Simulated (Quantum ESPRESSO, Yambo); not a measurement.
An input for Yambo 5.3.0 (LiBr (honeycomb monolayer)):

```
HF_and_locXC
gw0
dyson
ppa
em1d
rim_cut
rim_w
RandQpts= 3000000
RandGvec= 100 RL
CUTGeo= "slab z"
RandGvecW= 9 RL
EXXRLvcs= 76 Ry
VXCRLvcs= 304 Ry
Chimod= "HARTREE"
% BndsRnXp
 1 | 112 |
%
NGsBlkXp= 8 Ry
% LongDrXp
 1 | 1 | 0 |
%
% GbndRnge
 1 | 112 |
%
DysSolver= "n"
ExtendOut
PPAPntXp= 27.21138 eV
% QPkrange
 1 | 7 | 8 | 14 |
%
GfnQPdb= "E < ./gw1/ndb.QP"
```

```sh
OMP_NUM_THREADS=1 mpirun -n 4 yambo -F gw2.in -J gw2,gw1_W -C gw2 > gw2.log
```

The stored states that it reads are on a 6×6×1 mesh. The cell holds 2 atoms: 1 Li and 1 Br. Its edges and angles: a = 4.238 Å, b = 4.238 Å, c = 14.000 Å, α = 90.0°, β = 90.0°, γ = 120.0°. Vacuum lies along c.

How long will it take on 4 MPI ranks of Arm Neoverse V1, shared host, and how much memory?

It took 11 min; on shared hardware allow 5.6 min to 22 min. Peak host memory was 2.5 GiB.

The screening grows as filled bands × empty bands × pairs of k points, times the square of the screening basis for the matrix.

[Paths, hosts, dates, memory and timing lines, banners, echoed tables and standing remarks are left out of the program output.]

[Logs are printed without paths, hosts, clocks, repeated set-up lines and the standing remarks that a program may print on its own settings, such as how far it seeks lower states.]

[Runs of the session that timed out or met a known fault of the program may be left out.]

[Hosts, paths, dates, database ids (printed as entryN), source tags and the programs' standing remarks are cut or masked in the printed files.]

[This study's Quantum ESPRESSO runs used version 7.5.]
